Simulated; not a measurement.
## The Ti2CO2 MXene monolayer under a gate

How does the Ti2CO2 MXene monolayer take up charge from its gate?

Program: an electronic-structure code. Level of theory: plane-wave DFT, PBE-D3(BJ), built-in PAW. Results are calculated unless marked as measured.

### 1. The structure

The cell holds 5 atoms: 2 O, 2 Ti and 1 C. Its edges and angles: a = 3.100 Å, b = 3.100 Å, c = 40.243 Å, α = 90.0°, β = 90.0°, γ = 120.0°. Vacuum lies along c.

### 2. Relaxation

The starting cell is a guess, so the in-plane lattice and the atoms are relaxed first, with the slab cut off from its images along the normal.

The input, input.yaml:

```yaml
crystal:
  lattice:
    - [3.10024, 0.0, 0.0]
    - [-1.55012, 2.6848865978, 0.0]
    - [0.0, 0.0, 40.2430602246]
  atoms:
    - { symbol: O, position: [0.3333333333, 0.6666666667, 0.4423122869] }
    - { symbol: Ti, position: [0.6666666667, 0.3333333333, 0.4696029054], spin: 1.0 }
    - { symbol: C, position: [0.0, 0.0, 0.5] }
    - { symbol: Ti, position: [0.3333333333, 0.6666666667, 0.5303970946], spin: 1.0 }
    - { symbol: O, position: [0.6666666667, 0.3333333333, 0.5576877131] }
  periodic: [true, true, false]
magnetization:
  spin_polarized: true
kpoints:
  mp_grid: { grid: [12, 12, 1] }
hamiltonian:
  xc: pbe
  dispersion: d3bj
scf:
  occupations: { method: fermi_dirac, width: 0.05 }
  convergence: { dr2_threshold: 1.0e-09 }
relax:
  f_tol: 0.004
  max_steps: 90
  cell: {}
output:
  write_potential: true
  write_density: true
  volumetric_format: npy
```

The run is started by

```console
$ dft run input.yaml --threads 8 --pin off --max-ram 12288MiB --backend cpu --events-out ev --progress --plain --runs-dir out
```

Numbers of over 12 decimals in the logs are rounded to 6 here.

The program printed:

```text
Warning: relax.cell: scf.convergence.dr2_threshold = 1e-9 eV is looser than the 2.3318805884e-10 eV advised for a relaxation that steers and ends on the stress (1e-10 eV for each atom of the cell: 5, times the square of relax.cell.stress_2d_tol = 0.05 N/m over 14.6 Å (the atoms' height at the walk's start and 5 Å past either face), 3.415e-2 GPa, over a crystal's default 0.05). What an SCF threshold leaves in a stress goes as its square root, and in the free energy as the threshold itself, and one threshold admits the most on a small cell: [figures from the program's tests cut] Set scf.convergence.dr2_threshold to 2.3318805884e-10 eV or tighter. [rest of the remark cut]
Engine: dft, aarch64-unknown-linux-gnu
Pseudopotentials: kind: paw
Pseudopotential: O, paw, valence charge 6, recommended cutoff 420 eV (normal), O.paw
Pseudopotential: Ti, paw, valence charge 12, recommended cutoff 420 eV (normal), Ti.paw
Pseudopotential: C, paw, valence charge 4, recommended cutoff 420 eV (normal), C.paw
Functional definition: PBE
  parameter kappa = 0.804
  parameter beta = 0.066725
  exchange = pbe_x(kappa = kappa, mu = beta*pi^2/3)
  correlation = pbe_c(beta = beta)
Crystal: 5 atoms, lattice volume = 334.975 Å³
Basis set: ecut = 420 eV, 6531 PW (Γ), exchange–correlation on 48×48×540 points (8 copies of the dense FFT grid, shifted against one another)
Bands: 26, of which v1, the nominal top of the filled ones, is band 20 counted from 1 (19 counted from 0)
Symmetry: 12 space group operations
Space group: P-3m1 (ITA 164), of the structure as read, at distance tolerance 6.9e-5 Å
Magnetic group: BNS 164.85 (UNI 1315), of the structure as read, at distance tolerance 6.9e-5 Å
k-points: 19 of 144
Non-local potential: O, projectors of the file, l = 0: 2, l = 1: 2, l = 2: 1
Non-local potential: Ti, projectors of the file, l = 0: 3, l = 1: 2, l = 2: 3, l = 3: 1
Non-local potential: C, projectors of the file, l = 0: 2, l = 1: 2, l = 2: 1
PAW form: soft (Blöchl's): semilocal exchange-correlation on the pseudo side does not see the compensation charge
PAW one-centre angular grid: O, 110 points (default); XC on 64 Gauss nodes
PAW one-centre angular grid: Ti, 590 points (default); XC on 64 Gauss nodes
PAW one-centre angular grid: C, 110 points (default); XC on 64 Gauss nodes
Initial density: superposition of atomic densities (neutral atoms: chi_scale 0, normalization atom)
Starting moments: Σ|m| = 2 μB on 2 of 5 sites
Initial wavefunctions: pseudopotential atomic-orbital guess
Functional: x = pbe(κ = 0.804, μ = 0.219515), c = pbe(β = 0.066725)
SCF iter   1: F=—  HF=-6396.064305 eV  |F-HF|=—  |Δ(HF+E_count)|=         —  Δρ=4.97e-2 (↑4.97e-2 ↓3.66e-2)  dr2=2.76e1  dr2_m=8.15e-1  M=0.000 μB ∫|m|=0.486 μB  β_m=0.30  ethr=3.10e-3  ⟨swp⟩=11.4  Hψ=6618  notcnv=0
Mixer restart at iter 1: flushing history
preconditioner: auto → Resta (q_TF=auto, 1.915 Å⁻¹)  ε∞=2.0  [insulator: Δε(μ)=1.412 eV  Ē_g=9.827 eV  σ=0.050 eV  W_gap=1.00  n_scr=24 (ndim 8)  ℏωp=9.9 eV  f_vac=0.799  D(μ)=0.00/eV (n_scr^D=0)  ε∞_Penn≈2.0  vacuum switching on, ρ_ref=7.0e-3 e/Å³]
spin=Collinear: Resta preconditioning applied to the charge; magnetization (m = ρ↑ − ρ↓) channel mixes plain (no charge-response kernel on spin).
SCF iter   2: F=—  HF=-6390.075778 eV  |F-HF|=—  |Δ(HF+E_count)|=    5.99e0  Δρ=1.52e-2 (↑1.52e-2 ↓1.39e-2)  dr2=1.37e0  dr2_m=3.42e-1  M=0.000 μB ∫|m|=0.627 μB  β_m=0.31  ethr=3.10e-3  ⟨swp⟩=5.4  Hψ=3417  notcnv=0  defer=43
SCF iter   3: F=—  HF=-6390.275685 eV  |F-HF|=—  |Δ(HF+E_count)|=   2.00e-1  Δρ=9.94e-3 (↑9.94e-3 ↓9.84e-3)  dr2=3.67e-1  dr2_m=1.76e-1  M=0.002 μB ∫|m|=0.506 μB  β_m=0.41  ethr=3.10e-3  ⟨swp⟩=2.7  Hψ=1704  notcnv=0  defer=40
SCF iter   4: F=—  HF=-6390.508852 eV  |F-HF|=—  |Δ(HF+E_count)|=   2.33e-1  Δρ=6.88e-3 (↑5.70e-3 ↓6.88e-3)  dr2=2.30e-1  dr2_m=6.30e-2  M=0.001 μB ∫|m|=0.413 μB  β_m=0.54  ethr=9.18e-4  ⟨swp⟩=3.2  Hψ=1922  notcnv=0  defer=38
SCF iter   5: F=—  HF=-6390.731454 eV  |F-HF|=—  |Δ(HF+E_count)|=         —  Δρ=1.94e-3 (↑1.94e-3 ↓1.51e-3)  dr2=2.89e-3  dr2_m=8.13e-3  M=-0.001 μB ∫|m|=0.153 μB  β_m=0.54  ethr=5.74e-4  ⟨swp⟩=3.6  Hψ=2119  notcnv=0  defer=39
SCF iter   6: F=—  HF=-6390.734314 eV  |F-HF|=—  |Δ(HF+E_count)|=   2.86e-3  Δρ=1.20e-3 (↑1.20e-3 ↓1.04e-3)  dr2=7.10e-4  dr2_m=3.50e-3  M=-0.001 μB ∫|m|=0.103 μB  β_m=0.77  ethr=7.22e-6  ⟨swp⟩=4.1  Hψ=2797  notcnv=0  defer=34
SCF iter   7: F=—  HF=-6390.736153 eV  |F-HF|=—  |Δ(HF+E_count)|=   1.84e-3  Δρ=2.27e-4 (↑1.72e-4 ↓2.27e-4)  dr2=1.41e-4  dr2_m=6.01e-5  M=-0.000 μB ∫|m|=0.014 μB  β_m=0.77  ethr=1.78e-6  ⟨swp⟩=3.6  Hψ=2458  notcnv=0  defer=34
SCF iter   8: F=—  HF=-6390.736175 eV  |F-HF|=—  |Δ(HF+E_count)|=   2.17e-5  Δρ=8.74e-5 (↑8.74e-5 ↓5.52e-5)  dr2=3.94e-5  dr2_m=8.67e-6  M=-0.000 μB ∫|m|=0.005 μB  β_m=0.88  ethr=3.53e-7  ⟨swp⟩=4.0  Hψ=2397  notcnv=0  defer=33
SCF iter   9: F=—  HF=-6390.736197 eV  |F-HF|=—  |Δ(HF+E_count)|=   2.20e-5  Δρ=2.27e-5 (↑1.52e-5 ↓2.27e-5)  dr2=3.81e-6  dr2_m=2.81e-7  M=-0.000 μB ∫|m|=0.001 μB  β_m=0.80  ethr=9.86e-8  ⟨swp⟩=2.8  Hψ=1621  notcnv=0  defer=33
SCF iter  10: F=—  HF=-6390.736197 eV  |F-HF|=—  |Δ(HF+E_count)|=   6.39e-8  Δρ=4.58e-6 (↑4.09e-6 ↓4.58e-6)  dr2=2.44e-7  dr2_m=2.46e-9  M=-0.000 μB ∫|m|=0.000 μB  β_m=0.90  ethr=9.52e-9  ⟨swp⟩=3.8  Hψ=2325  notcnv=0  defer=33
SCF iter  11: F=—  HF=-6390.736197 eV  |F-HF|=—  |Δ(HF+E_count)|=   1.56e-7  Δρ=1.34e-6 (↑1.21e-6 ↓1.34e-6)  dr2=1.07e-8  dr2_m=7.19e-11  M=0.000 μB ∫|m|=0.000 μB  β_m=0.87  ethr=6.09e-10  ⟨swp⟩=3.2  Hψ=1894  notcnv=0  defer=33
SCF iter  12: F=—  HF=-6390.736197 eV  |F-HF|=—  |Δ(HF+E_count)|=   1.01e-9  Δρ=3.14e-7 (↑3.14e-7 ↓3.13e-7)  dr2=1.55e-9  dr2_m=2.92e-11  M=-0.000 μB ∫|m|=0.000 μB  β_m=0.83  ethr=2.69e-11  ⟨swp⟩=3.2  Hψ=2157  notcnv=0  defer=33
SCF iter  13: F=-6390.736197 eV  HF=-6390.736197 eV  |F-HF|=1.46e-11  |Δ(HF+E_count)|=  3.40e-10  Δρ=4.65e-8 (↑4.65e-8 ↓4.45e-8)  dr2=4.19e-11  dr2_m=9.07e-13  M=0.000 μB ∫|m|=0.000 μB  ethr=2.50e-12  ⟨swp⟩=8.3  Hψ=7366  notcnv=0
WARN: the starting moments were not kept: the SCF closed with an absolute magnetisation of 9.5e-7 μB, where they sum to 2 μB in size (2 sites). That is at most 0.1 of that sum. Measured as dr2_m measures the in/out step, that magnetisation stands 2.2e-13 eV from none, at or under the dr2_threshold of 1.0e-9 eV: it is no larger than a step whose dr2_m would equal this threshold. The system may hold no moment; this SCF [...]
SCF 1 converged in 13 iterations: F = -6390.736197 eV  dr2 = 4.19e-11
[...]
relax step   6: F+E_penalty+E_count = -6391.59172986 eV  Δ(F+E_penalty+E_count) = -8.520e-5 eV  max|allowed force component| = 3.218e-4 eV/Å  Δτ_max = 0.0011 Å  P = -0.007 N/m  Ω = 316.165 Å³  energy of the carried Pulay correction = +1.088e-2 eV  fix = [c, alpha, beta]  reactions: c -0.000 N/m  (7 SCF iters, accepted)
[...]
relax step   7: F+E_penalty+E_count = -6391.58437450 eV  Δ(F+E_penalty+E_count) = +7.355e-3 eV  max|allowed force component| = 1.177e-3 eV/Å  Δτ_max = 0.0000 Å  P = -0.219 N/m  Ω = 316.165 Å³  fix = [c, alpha, beta]  reactions: c -0.000 N/m  stress off target by 2.19e-1 N/m on what of the cell is left free  SCF on the basis re-selected at this cell (its energy is not comparable with the rows above)  (8 SCF iters)
[...]
relax step   8: F+E_penalty+E_count = -6391.58467317 eV  Δ(F+E_penalty+E_count) = -2.987e-4 eV  max|allowed force component| = 1.002e-3 eV/Å  Δτ_max = 0.0012 Å  P = +0.022 N/m  Ω = 315.747 Å³  energy of the carried Pulay correction = +2.364e-4 eV  fix = [c, alpha, beta]  reactions: c +0.000 N/m  (10 SCF iters, accepted)
iter 1 solved again at ethr=9.52e-8 eV; its pass at ethr=3.10e-3 eV (dr2=3.81e-5 eV) is discarded
SCF iter   1: F=—  HF=-6391.584480 eV  |F-HF|=—  |Δ(HF+E_count)|=         —  Δρ=1.52e-6 (↑1.52e-6 ↓1.52e-6)  dr2=5.79e-9  dr2_m=3.51e-13  M=-0.000 μB ∫|m|=0.000 μB  β_m=0.65  ethr=9.52e-8  ⟨swp⟩=6.7  Hψ=11324  notcnv=0
eigensolver tolerance schedule: the retry pair's looser diagonalisation over-reported the residual by 6580.17 of it (diagonalisation noise at 0.25 of the residual, at the tolerance the schedule requests for it); recorded, not acted on — ethr = c·dr2/N_el stays at c = 1.0e-1
preconditioner: auto → Resta (q_TF=auto, 1.934 Å⁻¹)  ε∞=2.3  [insulator: Δε(μ)=0.308 eV  Ē_g=8.869 eV  σ=0.050 eV  W_gap=0.90  n_scr=24 (ndim 8)  ℏωp=10.2 eV  f_vac=0.815  D(μ)=0.08/eV (n_scr^D=2)  ε∞_Penn≈2.3  vacuum switching on, ρ_ref=5.7e-3 e/Å³]
spin=Collinear: Resta preconditioning applied to the charge; magnetization (m = ρ↑ − ρ↓) channel mixes plain (no charge-response kernel on spin).
SCF iter   2: F=—  HF=-6391.584510 eV  |F-HF|=—  |Δ(HF+E_count)|=   3.05e-5  Δρ=8.34e-7 (↑8.34e-7 ↓8.34e-7)  dr2=7.37e-9  dr2_m=1.46e-13  M=-0.000 μB ∫|m|=0.000 μB  β_m=0.41  ethr=1.45e-11  ⟨swp⟩=5.9  Hψ=3770  notcnv=0
SCF iter   3: F=—  HF=-6391.584510 eV  |F-HF|=—  |Δ(HF+E_count)|=   1.17e-9  Δρ=4.88e-7 (↑4.87e-7 ↓4.88e-7)  dr2=9.73e-10  dr2_m=1.18e-13  M=-0.000 μB ∫|m|=0.000 μB  β_m=0.46  ethr=1.45e-11  ⟨swp⟩=2.5  Hψ=1517  notcnv=0
SCF iter   4: F=-6391.584510 eV  HF=-6391.584510 eV  |F-HF|=1.60e-10  |Δ(HF+E_count)|=  5.99e-10  Δρ=2.52e-7 (↑2.52e-7 ↓2.49e-7)  dr2=2.68e-10  dr2_m=5.21e-14  M=-0.000 μB ∫|m|=0.000 μB  ethr=2.43e-12  ⟨swp⟩=12.4  Hψ=8058  notcnv=0
the starting moments were not kept: the SCF closed with an absolute magnetisation of 4.2e-7 μB, where they sum to 2 μB in size (2 sites). That is at most 0.1 of that sum. Measured as dr2_m measures the in/out step, that magnetisation stands 2.9e-14 eV from none, at or under the dr2_threshold of 1.0e-9 eV: it is no larger than a step whose dr2_m would equal this threshold.
SCF 9 converged in 4 iterations: F = -6391.584510 eV  dr2 = 2.68e-10
relax step   9: F+E_penalty+E_count = -6391.58451015 eV  Δ(F+E_penalty+E_count) = +1.630e-4 eV  max|allowed force component| = 9.784e-4 eV/Å  Δτ_max = 0.0000 Å  P = +0.018 N/m  Ω = 315.747 Å³  fix = [c, alpha, beta]  reactions: c +0.000 N/m  stress off target by 1.81e-2 N/m on what of the cell is left free  SCF on the basis re-selected at this cell (its energy is not comparable with the rows above)  (4 SCF iters)
basis re-selected at this cell: Δ(F+E_penalty+E_count) = +1.630e-4 eV, ΔP = -0.004 N/m vs the last step (what re-selecting the basis moved, of the pressure what is left beyond the Pulay correction that the steps carried, after the strain that the cell walked since its last selection, with what the two solves' SCF thresholds leave and, on support functions, any second-order correction that the steps lacked; it is no m [...]
WARN: The output density's exchange-correlation potential varies sharply where the density is thin. Do not read a vacuum level from v_tot or v_xc, or from such a field of the output density. On a cell that repeats whose density bears no net charge and no dipole along the vacuum's axis use v_es (v_loc + v_h of the components); under efield.dipole_correction with no amplitude use v_es + v_field, which holds any externa [...]
SCF converged after 4 iterations
Magnetization: -0.0000 μB (20.0000 up, 20.0000 down)
Absolute magnetization: 0.0000 μB (∫|ρ↑−ρ↓|, with the PAW one-centre terms)
Spin contamination: 0.0000 ħ² per cell (⟨S²⟩ above its minimum at these occupations)
Per-site moments (μB) at R_I (Å): [(-4.195115409570763e-8, 0.809928), (5.8206215466860835e-8, 0.809928), (-1.2063779522655322e-7, 0.895719), (5.820621541258519e-8, 0.809928), (-4.1951154098991184e-8, 0.809928)]
Free energy (F): -6391.584510 eV
Harris-Foulkes:  -6391.584510 eV  (|F-HF|=1.60e-10)
Internal energy: -6391.583552 eV  (E = F + TS)
E sigma→0 (E₀):  -6391.584031 eV
Entropy (-TS):   -0.000958 eV (-0.192 meV/atom)
Fermi energy:    -5.715646 eV
--- Per-component energies (eV) ---
  E_band       = -1036.459923
  E_kinetic    = 986.076487
  E_local      = -153130.362702  (includes V_loc(G=0)·N_el)
  E_nonlocal   = 130.593948
  E_hartree    = 75943.218552
  E_xc         = -393.797275
  E_vxc        = -496.083238  (∫ρ·V_xc dr)
  E_paw        = -2506.185265  (= ΣΔE_a)
  E_vpaw       = -413.126346  (= ΣTr[D̂ρ^β])
  E_aug_tail   = 0.005253  (compensation charges beyond the density's cutoff)
  E_ewald      = 72580.039620
  E_disp       = -1.172170  (pairwise vdW)
  E_smearing   = -0.000958  (= −TS)
  E_closure    = -0.000000  (closes the sum)
  Σ components = -6391.584510   (vs F -6391.584510, Δ=0.00e0)
--- Forces (eV/Å), atoms counted from 1 ---
  atom   1  O      0.00000000    -0.00000000     0.00033892
  atom   2  Ti    -0.00000000    -0.00000000     0.00097841
  atom   3  C      0.00000000     0.00000000     0.00000000
  atom   4  Ti    -0.00000000     0.00000000    -0.00097841
  atom   5  O      0.00000000     0.00000000    -0.00033892
  max |Σ_I F_I| component: 3.70e-17 eV/Å
--- 2D stress c σ (N/m, compression-positive) ---
        0.018060      -0.000000       0.000000
       -0.000000       0.018060      -0.000000
        0.000000      -0.000000       0.000000
  P = ½ c Tr σ = 0.0181 N/m
--- Band table (eV; the first three rows and the last of 38) ---
  k-point 0 ↑: bands = [... 16 lower, -10.3516, -6.9821, -5.8391, -5.8391, -5.1723, -5.1723, -4.3452, -4.3452, ... 2 higher]
  k-point 1 ↑: bands = [... 16 lower, -10.1665, -6.8649, -6.5910, -6.3087, -4.9844, -4.7182, -4.4329, -4.3028, ... 2 higher]
  k-point 2 ↑: bands = [... 16 lower, -9.8534, -7.7636, -6.8781, -6.8461, -5.1381, -4.4734, -4.1679, -3.8722, ... 2 higher]
  k-point 18 ↓: bands = [... 16 lower, -9.9229, -9.0086, -8.7040, -8.7040, -4.6455, -4.2152, -4.2152, -3.3949, ... 2 higher]
  the weakly bound empty levels are not read free of the cell's end (no_gap_told)
--- Relaxed structure (7 steps of the walk, 7 accepted, 2 SCFs on fresh bases) ---
  F+E_penalty+E_count = -6391.58451015 eV   max|allowed force component| = 9.784e-4 eV/Å   (the final SCF, on the basis selected at the relaxed cell)
  cell:  # Å, volume = 315.7472 Å³
    - [3.009947, 0.0, 0]
    - [-1.504974, 2.606691, 0]
    - [0, 0, 40.2430602246]
  atoms:
    - { symbol: O, position: [0.333333, 0.666667, 0.444936] }
    - { symbol: Ti, position: [0.666667, 0.333333, 0.467646] }
    - { symbol: C, position: [0, 0, 0.500000] }
    - { symbol: Ti, position: [0.333333, 0.666667, 0.532354] }
    - { symbol: O, position: [0.666667, 0.333333, 0.555064] }
```

Wall time 33 s (8 threads of Arm Neoverse V2, shared host); peak memory 1.1 GiB.

The steps of the relaxation:

| step | energy less that of the first step (eV) | largest force component (eV/Å) | volume (Å³) |
| --- | --- | --- | --- |
| 1 | 0.0000 | 3.5648 | 334.97 |
| 2 | -0.7923 | 0.8177 | 318.01 |
| 3 | -0.8266 | 0.5499 | 319.68 |
| 4 | -0.8553 | 0.0640 | 316.20 |
| 5 | -0.8554 | 0.0360 | 316.23 |
| 6 | -0.8555 | 0.0003 | 316.16 |
| 7* | -0.8482 | 0.0012 | 316.16 |
| 8 | -0.8485 | 0.0010 | 315.75 |
| 9* | -0.8483 | 0.0010 | 315.75 |

Relaxation steps marked * repeat the geometry before them on a plane-wave basis chosen anew for their cell, so energy and pressure can jump there.

Forces are held to the 12 operations that the run works with; a distortion that breaks them can't arise in this run.

| cell as run | before | after | change |
| --- | --- | --- | --- |
| a (Å) | 3.100 | 3.010 | -2.9 % |
| b (Å) | 3.100 | 3.010 | -2.9 % |

The atoms that moved most (Å, along periodic axes as changes of fractional coordinates times the final cell, across vacuum about the mean position):

| atom | dx | dy | dz | length |
| --- | --- | --- | --- | --- |
| O1 | 0.000 | 0.000 | 0.106 | 0.106 |
| O5 | 0.000 | 0.000 | -0.106 | 0.106 |
| Ti4 | 0.000 | 0.000 | 0.079 | 0.079 |
| Ti2 | 0.000 | 0.000 | -0.079 | 0.079 |

Final coordinates:

```cif
data_structure
_symmetry_space_group_name_H-M 'P 1'
_symmetry_Int_Tables_number 1
_cell_length_a 3.0099
_cell_length_b 3.0099
_cell_length_c 40.2431
_cell_angle_alpha 90.000
_cell_angle_beta 90.000
_cell_angle_gamma 120.000
_cell_volume 315.75
loop_
_atom_site_label
_atom_site_type_symbol
_atom_site_fract_x
_atom_site_fract_y
_atom_site_fract_z
_atom_site_occupancy
O1 O 0.33333 0.66667 0.44494 1
Ti2 Ti 0.66667 0.33333 0.46765 1
C3 C 0.00000 0.00000 0.50000 1
Ti4 Ti 0.33333 0.66667 0.53235 1
O5 O 0.66667 0.33333 0.55506 1
```

Numbers from this step:

```yaml
energy_at_zero_smearing: -6391.5840 eV
```

The lattice constant a goes from 3.100 to 3.010 Å.

(Continued in part 2 of 3.)

[Logs are printed without paths, hosts, clocks, repeated set-up lines and the standing remarks that a program may print on its own settings, such as how far it seeks lower states.]

[Hosts, paths, dates, database ids (printed as entryN), source tags and the programs' standing remarks are cut or masked in the printed files.]

[Maps of the electrostatic potential energy from the program leave out the sawtooth potential of an applied field or a dipole correction, so their vacuum need not be flat; planar profiles and work functions include it.]
